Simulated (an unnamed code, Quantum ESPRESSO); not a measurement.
# 2H-CrSe2, 1 layer in a field-effect set-up, part 2 of 7

Wanted: induced charge and band edges of 2H-CrSe2, 1 layer beside a charged plate.

Quantum ESPRESSO 7.5; plane-wave DFT, PBE, GBRV ultrasoft pseudopotentials; geometry by the unnamed code with PAW datasets.

So far: Starting point; Relaxation with the unnamed code.

**3. SCF with pw.x: neutral sheet, no gate**

The neutral sheet is the reference for densities and bands.

Level of this step: plane-wave DFT, PBE, GBRV ultrasoft pseudopotentials (Quantum ESPRESSO 7.5).

File g0.in:

```
&control
  prefix = 'g0'
  outdir = './out'
  pseudo_dir = './pseudo'
  calculation = 'scf'
  tprnfor = .true.
  tefield = .true.
  dipfield = .true.
/
&system
  ibrav = 0
  nat = 3
  ntyp = 2
  ecutwfc = 40
  ecutrho = 200
  occupations = 'smearing'
  smearing = 'fd'
  degauss = 0.004
  edir = 3
  emaxpos = 0.217533
  eopreg = 0.01
  eamp = 0.0
  nbnd = 19
/
&electrons
  conv_thr = 1e-07
  mixing_beta = 0.4
  electron_maxstep = 120
  mixing_mode = 'local-TF'
/
ATOMIC_SPECIES
  Se  78.9710  se_pbe_v1.uspp.F.UPF
  Cr  51.9961  cr_pbe_v1.5.uspp.F.UPF
CELL_PARAMETERS angstrom
  3.20972043317278 0.00000000000000 -0.00000000000000
  -1.60486021658639 2.77969943417362 0.00000000000000
  -0.00000000000000 0.00000000000000 25.26872513370000
ATOMIC_POSITIONS crystal
  Se  0.333333333333 0.666666666667 0.437851645253
  Cr  -0.000000000000 -0.000000000000 0.500000043495
  Se  0.333333333333 0.666666666667 0.562148311252
K_POINTS automatic
  12 12 1 0 0 0
```

Launch:

```sh
OMP_NUM_THREADS=1 mpirun -n 4 pw.x -nk 4 -in g0.in > g0.out
```

The log of the run:

```text
Program PWSCF v.7.5 starts
[citation notice left out]

     Parallel version (MPI & OpenMP), running on       4 processor cores
     Number of MPI processes:                 4
     Threads/MPI process:                     1

     MPI processes distributed on     1 nodes
[...]
Current dimensions of program PWSCF are:
     Max number of different atomic species (ntypx) = 10
     Max number of k-points (npk) =  40000
     Max angular momentum in pseudopotentials (lmaxx) =  4
     Presently no symmetry can be used with electric field

     K-points division:     npool     =       4
     Subspace diagonalization in iterative solution of the eigenvalue problem:
     a serial algorithm will be used

     G-vector sticks info
     --------------------
     sticks:   dense  smooth     PW     G-vecs:    dense   smooth      PW
     Sum         511     409    139                72821    51961   10197

     Using Slab Decomposition

     bravais-lattice index     =            0
     lattice parameter (alat)  =       6.0655  a.u.
     unit-cell volume          =    1521.4055 (a.u.)^3
     number of atoms/cell      =            3
     number of atomic types    =            2
     number of electrons       =        26.00
     number of Kohn-Sham states=           19
     kinetic-energy cutoff     =      40.0000  Ry
     charge density cutoff     =     200.0000  Ry
     scf convergence threshold =      1.0E-07
     mixing beta               =       0.4000
     number of iterations used =            8  local-TF  mixing
     Exchange-correlation=  SLA  PW   PBX  PBC
                           (   1   4   3   4   0   0   0)

     celldm(1)=   6.065493  celldm(2)=   0.000000  celldm(3)=   0.000000
     celldm(4)=   0.000000  celldm(5)=   0.000000  celldm(6)=   0.000000

     crystal axes: (cart. coord. in units of alat)
               a(1) = (   1.000000   0.000000  -0.000000 )
               a(2) = (  -0.500000   0.866025   0.000000 )
               a(3) = (  -0.000000   0.000000   7.872563 )

     reciprocal axes: (cart. coord. in units 2 pi/alat)
               b(1) = (  1.000000  0.577350  0.000000 )
               b(2) = ( -0.000000  1.154701 -0.000000 )
               b(3) = (  0.000000  0.000000  0.127023 )

     PseudoPot. # 1 for Se read from file:
     ./pseudo/se_pbe_v1.uspp.F.UPF
     Pseudo is Ultrasoft + core correction, Zval =  6.0
     Generated by new atomic code, or converted to UPF format
     Using radial grid of  877 points,  6 beta functions with:
                l(1) =   0
                l(2) =   0
                l(3) =   1
                l(4) =   1
                l(5) =   2
                l(6) =   2
     Q(r) pseudized with  8 coefficients,  rinner =    1.300   1.300   1.300
                                                       1.300   1.300

     PseudoPot. # 2 for Cr read from file:
     ./pseudo/cr_pbe_v1.5.uspp.F.UPF
     Pseudo is Ultrasoft + core correction, Zval = 14.0
     Generated by new atomic code, or converted to UPF format
     Using radial grid of  857 points,  6 beta functions with:
                l(1) =   0
                l(2) =   0
                l(3) =   1
                l(4) =   1
                l(5) =   2
                l(6) =   2
     Q(r) pseudized with  8 coefficients,  rinner =    0.950   0.950   0.950
                                                       0.950   0.950

     atomic species   valence    mass     pseudopotential
     Se                6.00    78.97100     Se( 1.00)
     Cr               14.00    51.99610     Cr( 1.00)

     No symmetry found

   Cartesian axes

     site n.     atom                  positions (alat units)
         1        Se     tau(   1) = (  -0.0000000   0.5773503   3.4470145  )
         2        Cr     tau(   2) = (   0.0000000   0.0000000   3.9362817  )
         3        Se     tau(   3) = (  -0.0000000   0.5773503   4.4255478  )

     number of k points=    74  Fermi-Dirac smearing, width (Ry)=  0.0040
                       cart. coord. in units 2pi/alat
        k(    1) = (   0.0000000   0.0000000   0.0000000), wk =   0.0138889
        k(    2) = (   0.0000000   0.0962250   0.0000000), wk =   0.0277778
        k(    3) = (   0.0000000   0.1924501   0.0000000), wk =   0.0277778
        k(    4) = (   0.0000000   0.2886751   0.0000000), wk =   0.0277778
        k(    5) = (   0.0000000   0.3849002   0.0000000), wk =   0.0277778
        k(    6) = (   0.0000000   0.4811252   0.0000000), wk =   0.0277778
        k(    7) = (   0.0000000  -0.5773503   0.0000000), wk =   0.0138889
        k(    8) = (   0.0833333   0.0481125   0.0000000), wk =   0.0277778
        k(    9) = (   0.0833333   0.1443376   0.0000000), wk =   0.0277778
        k(   10) = (   0.0833333   0.2405626   0.0000000), wk =   0.0277778
[...]
k(   74) = (  -0.5000000  -0.8660254   0.0000000), wk =   0.0138889

     Dense  grid:    72821 G-vectors     FFT dimensions: (  27,  27, 216)

     Smooth grid:    51961 G-vectors     FFT dimensions: (  25,  25, 200)

     Check: negative core charge=   -0.000001

     Initial potential from superposition of free atoms

     starting charge      24.9998, renormalised to      26.0000

     negative rho (up, down):  3.505E-03 0.000E+00

     Adding external electric field

     Computed dipole along edir(3) :
        Dipole                0.0000 Ry au,          0.0000 Debye
        Dipole field          0.0000 Ry au,

        Potential amp.       -0.0000 Ry
        Total length         47.2735 bohr

     Starting wfcs are   18 randomized atomic wfcs +    1 random wfcs

     Self-consistent Calculation

     iteration #  1     ecut=    40.00 Ry     beta= 0.40
     Davidson diagonalization with overlap
     ethr =  1.00E-02,  avg # of iterations =  4.3

     negative rho (up, down):  3.723E-03 0.000E+00

     Adding external electric field

     Computed dipole along edir(3) :
        Dipole               -0.0214 Ry au,         -0.0544 Debye
        Dipole field         -0.0002 Ry au,

        Potential amp.        0.0167 Ry
        Total length         47.2735 bohr

     total energy              =    -262.81196162 Ry
     estimated scf accuracy    <       0.67097207 Ry

     iteration #  2     ecut=    40.00 Ry     beta= 0.40
[...]
total energy              =    -262.80492486 Ry
     estimated scf accuracy    <       0.00559894 Ry

     iteration # 10     ecut=    40.00 Ry     beta= 0.40
[...]
negative rho (up, down):  6.846E-03 0.000E+00

[...]
Dipole               -0.1006 Ry au,         -0.2557 Debye
[...]
total energy              =    -262.80463550 Ry
     estimated scf accuracy    <       0.01102445 Ry

     iteration # 11     ecut=    40.00 Ry     beta= 0.40
[...]
negative rho (up, down):  7.015E-03 0.000E+00

[...]
Dipole               -0.0701 Ry au,         -0.1782 Debye
[...]
total energy              =    -262.80532279 Ry
     estimated scf accuracy    <       0.00052705 Ry

     iteration # 12     ecut=    40.00 Ry     beta= 0.40
[...]
negative rho (up, down):  7.567E-03 0.000E+00

[...]
Dipole               -0.0327 Ry au,         -0.0831 Debye
[...]
total energy              =    -262.80527009 Ry
     estimated scf accuracy    <       0.00049917 Ry

     iteration # 13     ecut=    40.00 Ry     beta= 0.40
[...]
negative rho (up, down):  6.252E-03 0.000E+00

[...]
Dipole               -0.0152 Ry au,         -0.0387 Debye
[...]
total energy              =    -262.80526115 Ry
     estimated scf accuracy    <       0.00009188 Ry

     iteration # 14     ecut=    40.00 Ry     beta= 0.40
[...]
negative rho (up, down):  5.272E-03 0.000E+00

[...]
Dipole               -0.0089 Ry au,         -0.0225 Debye
[...]
total energy              =    -262.80522264 Ry
     estimated scf accuracy    <       0.00011840 Ry

     iteration # 15     ecut=    40.00 Ry     beta= 0.40
[...]
negative rho (up, down):  4.807E-03 0.000E+00

[...]
Dipole               -0.0031 Ry au,         -0.0079 Debye
[...]
total energy              =    -262.80522591 Ry
     estimated scf accuracy    <       0.00001257 Ry

     iteration # 16     ecut=    40.00 Ry     beta= 0.40
[...]
negative rho (up, down):  4.185E-03 0.000E+00

[...]
Dipole               -0.0012 Ry au,         -0.0032 Debye
[...]
total energy              =    -262.80522309 Ry
     estimated scf accuracy    <       0.00000671 Ry

     iteration # 17     ecut=    40.00 Ry     beta= 0.40
[...]
negative rho (up, down):  3.804E-03 0.000E+00

[...]
Dipole               -0.0016 Ry au,         -0.0041 Debye
[...]
total energy              =    -262.80522362 Ry
     estimated scf accuracy    <       0.00000221 Ry

     iteration # 18     ecut=    40.00 Ry     beta= 0.40
[...]
negative rho (up, down):  3.733E-03 0.000E+00

[...]
Dipole               -0.0014 Ry au,         -0.0036 Debye
[...]
total energy              =    -262.80522414 Ry
     estimated scf accuracy    <       0.00000065 Ry

     iteration # 19     ecut=    40.00 Ry     beta= 0.40
[...]
negative rho (up, down):  3.727E-03 0.000E+00

[...]
Dipole               -0.0006 Ry au,         -0.0014 Debye
[...]
total energy              =    -262.80522433 Ry
     estimated scf accuracy    <       0.00000034 Ry

     iteration # 20     ecut=    40.00 Ry     beta= 0.40
[...]
negative rho (up, down):  3.762E-03 0.000E+00

[...]
Dipole                0.0003 Ry au,          0.0006 Debye
[...]
End of self-consistent calculation

          k = 0.0000 0.0000 0.0000 (  6397 PWs)   bands (ev):

   -73.1683 -44.5415 -44.4876 -44.4876 -16.3219 -15.2457  -7.0991  -3.4971
    -3.2712  -3.2712  -2.5104  -2.5104  -1.8110   1.1915   1.1916   1.3249
     1.3249   2.8517   3.1420

          k = 0.0000 0.0962 0.0000 (  6469 PWs)   bands (ev):

   -73.1679 -44.5405 -44.4926 -44.4888 -16.2220 -15.1664  -6.9924  -3.5983
    -3.5181  -3.2163  -2.6291  -2.5081  -1.8308   0.7761   0.8396   1.1395
     1.2361   3.0162   3.2793

          k = 0.0000 0.1925 0.0000 (  6485 PWs)   bands (ev):

   -73.1666 -44.5379 -44.5065 -44.4921 -15.9327 -14.9371  -6.6913  -4.2225
    -3.9182  -3.0622  -2.9257  -2.6624  -1.9361   0.0891   0.2083   0.6938
     1.3320   3.4091   3.6785

          k = 0.0000 0.2887 0.0000 (  6481 PWs)   bands (ev):

   -73.1648 -44.5343 -44.5253 -44.4966 -15.4889 -14.5869  -6.2760  -5.2247
    -4.6015  -3.2821  -2.9659  -2.8403  -2.1700  -0.3175   0.1832   0.1986
     1.4191   3.9959   4.3231

          k = 0.0000 0.3849 0.0000 (  6508 PWs)   bands (ev):

   -73.1631 -44.5441 -44.5307 -44.5010 -14.9651 -14.1785  -6.4764  -5.6538
    -5.5446  -3.5978  -3.1319  -2.6023  -2.3720  -0.4142  -0.2546   0.5862
     1.4723   4.4757   5.1629

          k = 0.0000 0.4811 0.0000 (  6526 PWs)   bands (ev):

   -73.1618 -44.5578 -44.5280 -44.5043 -14.5027 -13.8253  -7.3002  -6.3251
    -5.3566  -3.8092  -3.1849  -2.4147  -2.3829  -0.5446  -0.4107   1.0288
     1.4960   3.6355   5.5671

[...]
the Fermi energy is    -1.2516 ev

!    total energy              =    -262.80522434 Ry
     estimated scf accuracy    <       0.00000006 Ry
     smearing contrib. (-TS)   =      -0.00000391 Ry
     internal energy E=F+TS    =    -262.80522044 Ry

     The total energy is F=E-TS. E is the sum of the following terms:
     one-electron contribution =   -1586.42200878 Ry
     hartree contribution      =     793.31695285 Ry
     xc contribution           =     -81.88398301 Ry
     ewald contribution        =     612.18381851 Ry
     electric field correction =       0.00000000 Ry

     convergence has been achieved in  20 iterations

     negative rho (up, down):  3.762E-03 0.000E+00

     Forces acting on atoms (cartesian axes, Ry/au):

     atom    1 type  1   force =    -0.00000001   -0.00000002   -0.00025744
     atom    2 type  2   force =    -0.00000001    0.00000007    0.00002229
     atom    3 type  1   force =     0.00000003   -0.00000005    0.00023515

     Total force =     0.000349     Total SCF correction =     0.000473
     SCF correction compared to forces is large: reduce conv_thr to get better values

[...]
=------------------------------------------------------------------------------=
   JOB DONE.
=------------------------------------------------------------------------------=
```

This step gave:

- free energy: -3575.6472 eV
- Fermi energy: -1.252 eV
- dipole along the normal: 1.25e-4 e·Å
- valence top, on the run's zero: -1.632 eV
- conduction bottom, on the run's zero: -0.8734 eV
- gap by band count: 0.7588 eV

The run needed 20 iterations to bring the estimated error under 1e-07 Ry.

**4. Density by pp.x**

The density shows how far the electrons spill into the vacuum.

File g0.rho.in:

```
&inputpp
  prefix = 'g0'
  outdir = './out'
  filplot = 'g0.rho.dat'
  plot_num = 0
/
```

Launch:

```sh
OMP_NUM_THREADS=1 mpirun -n 4 pp.x -in g0.rho.in > g0.rho.out
```

The log of the run:

```text
[banner, memory and clock lines left out]
Program POST-PROC v.7.5 starts

          URL

     ./out/g0.save/

     IMPORTANT: XC functional enforced from input :
     Exchange-correlation= PBE
                           (   1   4   3   4   0   0   0)
     Any further DFT definition will be discarded
     Please, verify this is what you really want

     Check: negative core charge=   -0.000001

     negative rho (up, down):  3.762E-03 0.000E+00

     Adding external electric field

     Computed dipole along edir(3) :
        Dipole                0.0003 Ry au,          0.0006 Debye
        Dipole field          0.0000 Ry au,

        Potential amp.       -0.0002 Ry
        Total length         47.2735 bohr

     Calling punch_plot, plot_num =   0
     Writing data to file  g0.rho.dat
     Message from routine chdens:
     namelist plot not found or invalid, exiting
```

Read from the output:

| Item | Value |
| --- | --- |
| electrons by integration | 26.00 e |

Mean over planes. The valence density, planar mean by z:

z (Å), valence density, planar mean (e/Å³) and a bar:
```
        7       0.00 
        8       0.00 
        9       0.01 
       10       0.12 ###
       11       0.40 ###########
       12       0.50 ##############
       13       1.07 ##############################
       14       0.40 ###########
       15       0.22 ######
       16       0.01 
       17       0.00 
       18       0.00
```

Valence density in the ca plane at fractional y = 0.667, with atoms of Se within 0.2 Å of it. It is the smooth field of the valence electrons, not physical close to the nuclei.

Ten steps, logarithmic in the rise over the least value, from '0' (0.0 e/Å³) to '9' (1.7 e/Å³), each cell a mean:
```
00000000000000011345555666655543210000000000
00000000000000011245555666655543210000000000
00000000000000012456776666677765310000000000
00000000000000023678787656788886421000000000
00000000000000124787978756778887531000000000
00000000000000124787978756779988531000000000
00000000000000024678787666787787421000000000
00000000000000012467777666677765321000000000
```
Columns run along c (16.0 Å, from fractional 0.15 to 0.79 of the cell), rows up along a (3.2 Å). Atoms in or near the plane, at fractional coordinates: Se at (0.44, 0.33), Se at (0.56, 0.33).

**5. Potential by pp.x**

The neutral sheet's potential is written as the reference.

File g0.pot.in:

```
&inputpp
  prefix = 'g0'
  outdir = './out'
  filplot = 'g0.pot.dat'
  plot_num = 11
/
```

Launch:

```sh
OMP_NUM_THREADS=1 mpirun -n 4 pp.x -in g0.pot.in > g0.pot.out
```

[end of part 2 of 7]

[Logs are printed without paths, hosts, clocks, repeated set-up lines and the standing remarks that a program may print on its own settings, such as how far it seeks lower states.]

[Hosts, paths, dates, database ids (printed as entryN), source tags and the programs' standing remarks are cut or masked in the printed files.]

[Maps of the electrostatic potential energy from the unnamed code leave out the sawtooth potential of an applied field or a dipole correction, so their vacuum need not be flat; planar profiles and work functions include it.]
